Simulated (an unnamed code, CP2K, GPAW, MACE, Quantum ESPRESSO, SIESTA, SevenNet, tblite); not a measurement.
# Running random packing of Al85Si15 (at. %) (104 atoms) with GPAW, part 2 of 2

Wanted: GPAW inputs and outputs for random packing of Al85Si15 (at. %) (104 atoms), checked against a plane-wave reference.

Program: GPAW 26.7.0; the method stands at each step. Banners, paths, timers and routine set-up lines are dropped from the logs unmarked, and long logs keep their key lines alone; longer cuts are marked.

So far. Step 2 (PBE, LCAO dzp, h 0.2 Å, other mixer settings): Forces lie 5.3 % from the reference's. Step 3 (PBE, LCAO dzp, h 0.22 Å): Against the first run (5.3 %), the force difference from the reference is 5.3 %.

## 4. PBE, LCAO sz(dzp), h 0.2 Å

Method: Kohn-Sham DFT, PBE, PAW, atomic orbitals (sz(dzp)).

The input, run.py:

```python
import numpy as np
from ase.io import read
from gpaw import GPAW, FermiDirac

atoms = read("structure.xyz")
atoms.calc = GPAW(
    mode="lcao",
    basis="sz(dzp)",
    h=0.2,
    xc="PBE",
    kpts={"size": (1, 1, 1), "gamma": True},
    occupations=FermiDirac(0.05),
    maxiter=200,
    symmetry={"point_group": False},
    txt="gpaw.txt",
)
energy = atoms.get_potential_energy(force_consistent=True)
forces = atoms.get_forces()
print(f"energy {energy:.6f} eV")
print("forces (eV/A)")
for i, (a, f) in enumerate(zip(atoms, forces)):
    print(f"{i:4d} {a.symbol:2s} {f[0]:10.5f} {f[1]:10.5f} {f[2]:10.5f}")
print(f"Fermi level {atoms.calc.get_fermi_level():.4f} eV")
for k in range(len(atoms.calc.get_ibz_k_points())):
    for s in range(atoms.calc.get_number_of_spins()):
        e = atoms.calc.get_eigenvalues(kpt=k, spin=s)
        n = np.searchsorted(e, atoms.calc.get_fermi_level())
        print(f"k {k} spin {s} levels about the Fermi level:", np.round(e[max(n - 6, 0):n], 4).tolist(), "|", np.round(e[n:n + 6], 4).tolist())
```

The input, structure.xyz:

```xyz
104
Lattice="12.40380 0.00000 0.00000 0.00000 12.40380 0.00000 0.00000 0.00000 12.40380" Properties=species:S:1:pos:R:3 pbc="T T T"
[... 104 atom lines left out: the same atoms as in the first run ...]
```

Launch:

```sh
> OMP_NUM_THREADS=1 python run.py > output.txt
```

The log of the run:

```text
energy -263.835244 eV
forces (eV/A)
   0 Al   -0.09221   -4.03953   -0.03708
   1 Al   -0.78231   -2.00645   -0.10516
   2 Al    3.34709    2.16070    0.23241
   3 Al   -1.02335    1.51300   -0.24223
   4 Al   -0.43138   -2.76636    1.59007
   5 Al   -2.08525   -4.37938   -2.50978
   6 Al    1.15281   -1.05423    0.79174
   7 Al    2.00388   -0.18981    1.43155
   8 Al   -1.07130    3.04418   -2.25471
   9 Al   -0.69773    3.91604    3.02500
  10 Al    1.06625   -0.91531    3.45337
  11 Al   -2.16366    0.85019    3.73733
  12 Al    0.19583   -1.58936   -4.16689
  13 Al   -0.05966    2.41197    0.20239
  14 Al   -1.62621   -0.42517   -1.66789
  15 Al   -0.65285    0.37616    0.24436
  16 Al   -2.76272   -1.38160    2.14109
  17 Al   -0.46718   -1.42440   -0.51006
  18 Al    2.02846   -3.34638    0.74538
  19 Al   -0.96672    3.10501   -3.35222
  20 Al   -2.42565   -0.52862    0.30290
  21 Al   -0.90171    1.94024    5.79946
  22 Al    0.56463    0.68743   -3.37112
  23 Al   -1.10664   -2.66260   -0.64526
[...]
96 Si    0.94062   -1.97821    1.33455
  97 Si   -0.68940   -2.11120   -0.78816
  98 Si    1.15753    1.80190   -0.54302
  99 Si   -2.36183   -3.19228   -1.35732
 100 Si   -0.47972    0.46840   -0.25411
 101 Si    3.55895    1.25700   -1.48224
 102 Si   -0.98397    2.23169   -4.12515
 103 Si    0.94585   -1.76809   -3.97459
Fermi level 6.3354 eV
k 0 spin 0 levels about the Fermi level: [6.0787, 6.1573, 6.1763, 6.2426, 6.2845, 6.3127] | [6.3519, 6.403, 6.4098, 6.4948, 6.5567, 6.6216]
```

gpaw.txt:

```text
Input parameters:
  mode=LCAO(),
  basis={'default': 'sz(dzp)'},
  h=0.2,
  kpts=MonkhorstPack(size=(1, 1, 1), gamma=True),
  maxiter=200,
  occupations=Occupations(name='fermi-dirac', width=0.05, fixmagmom=False),
  symmetry=Symmetry(point_group=False),
  xc=XC(name='PBE')
Unit cell  # Å
| periodic |         x |         y |         z |   lengths |    angles |
[... lines left out ...]
  Fermi-Dirac:
[... lines left out ...]
convergence criteria:
- Maximum [total energy] change in last 3 cyles: 0.0005 eV / valence electron
[... lines left out ...]
Converged in 17 steps
[... lines left out ...]
  Free energy:    -263.835244
  Extrapolated:   -263.639183
dipole moment: (-78.635106, -66.213690, -43.858541)  # |e|*Ang
Fermi level: 6.335
Eigenvalues  # (at kpt = [0.000, 0.000, 0.000])
| band index |      eig [eV] | occ [0-2] |
|------------|---------------|-----------|
|          0 |        -7.149 |     2.000 |
|        ... |               |           |
|        156 |         5.955 |     1.999 |
|        157 |         6.012 |     1.997 |
[...]
|        171 |         6.729 |     0.001 |
|        ... |               |           |
|        200 |         8.260 |     0.000 |
Gap: 0.039 eV
Transition (v -> c):
  (s=0, k=0, n=163, [0.00, 0.00, 0.00]) -> (s=0, k=0, n=164, [0.00, 0.00, 0.00])
No difference between direct/indirect transitions
```

Against the reference:

```
r.m.s. force component                  : 1.84 eV/Å
r.m.s. difference of force components   : 521.6 meV/Å
longest difference of force vectors     : 1692 meV/Å
force difference over r.m.s. force      : 36.58 %
slope of forces against the reference's : 1.266
correlation of force components         : 0.9808
```

This is a coarse setting, run to see what it loses.

Against the first run (5.3 %), the force difference from the reference is 37 %.

## 5. All runs compared

Differences are against the plane-wave reference, forces as r.m.s. over components; share is that over the reference's r.m.s. force, slope the least-squares factor from reference forces to these. Total energies of different programs have different zeros and aren't compared.

```
                                              run  Δ force, r.m.s. (meV/Å)  share (%)  slope
                                        reference                        -          -      -
GPAW PBE, LCAO dzp, h 0.2 Å, other mixer settings                     75.5       5.29  1.049
            GPAW PBE, LCAO dzp, h 0.22 Å (coarse)                     76.1       5.34  1.049
         GPAW PBE, LCAO sz(dzp), h 0.2 Å (coarse)                      522       36.6  1.266
```

Rows marked coarse were listed beforehand as settings not expected to be converged; some can still land near the reference.

A second geometry, displaced anew (every atom was moved at random, 0.04 Å r.m.s. a Cartesian component), gives an energy difference that all programs can be tested on. The reference puts it at 18.49 meV/atom.

```
                                              run  energy less the first geometry's (meV/atom)  error (meV/atom)  force share at the second geometry (%)
GPAW PBE, LCAO dzp, h 0.2 Å, other mixer settings                                        19.80              1.30                                    5.38
                     GPAW PBE, LCAO dzp, h 0.22 Å                                        19.76              1.26                                    5.39
                  GPAW PBE, LCAO sz(dzp), h 0.2 Å                                        26.67              8.18                                    35.6
```

Further runs of this program without a result: GPAW PBE, LCAO dzp, h 0.2 Å (cut off at its time limit).

## 6. What came out

* nearest in forces: a tie at 5.3 % of 2 runs: GPAW PBE, LCAO dzp, h 0.2 Å, other mixer settings; GPAW PBE, LCAO dzp, h 0.22 Å (coarse)

In words: The PBE run in local orbitals, coarse settings apart, differs by 5.3 % (GPAW PBE, LCAO dzp, h 0.2 Å, other mixer settings); basis, grid and potentials can all enter. Runs with settings chosen to be coarse differ by 5.3 % (GPAW PBE, LCAO dzp, h 0.22 Å) to 37 % (GPAW PBE, LCAO sz(dzp), h 0.2 Å), their programs' other errors included. GPAW PBE, LCAO sz(dzp), h 0.2 Å stiffens the forces by a factor of 1.27 while following their directions (correlation 0.981); the slopes of the 3 GPAW runs lie between 1.05 and 1.27. The energy difference between the two geometries, 18.5 meV/atom in the reference, is met best by GPAW PBE, LCAO dzp, h 0.22 Å (coarse) (+1.26) and worst by GPAW PBE, LCAO sz(dzp), h 0.2 Å (coarse) (+8.18). The reference's pressure of 14 GPa belongs to a cell and atoms that aren't relaxed at this level. The electronic-structure runs sample only Γ, in a cell whose shortest periodic width is 12 Å, which is coarse for a cell with partly filled levels.

[Also dropped from logs without a mark: logging warnings of Python, and SIESTA's first energy breakdown and zero terms.]

[Logs are printed without paths, hosts, clocks, repeated set-up lines and the standing remarks that a program may print on its own settings, such as how far it seeks lower states.]

[Hosts, paths, dates, database ids (printed as entryN), source tags and the programs' standing remarks are cut or masked in the printed files.]

[This study's Quantum ESPRESSO runs used version 7.5.]
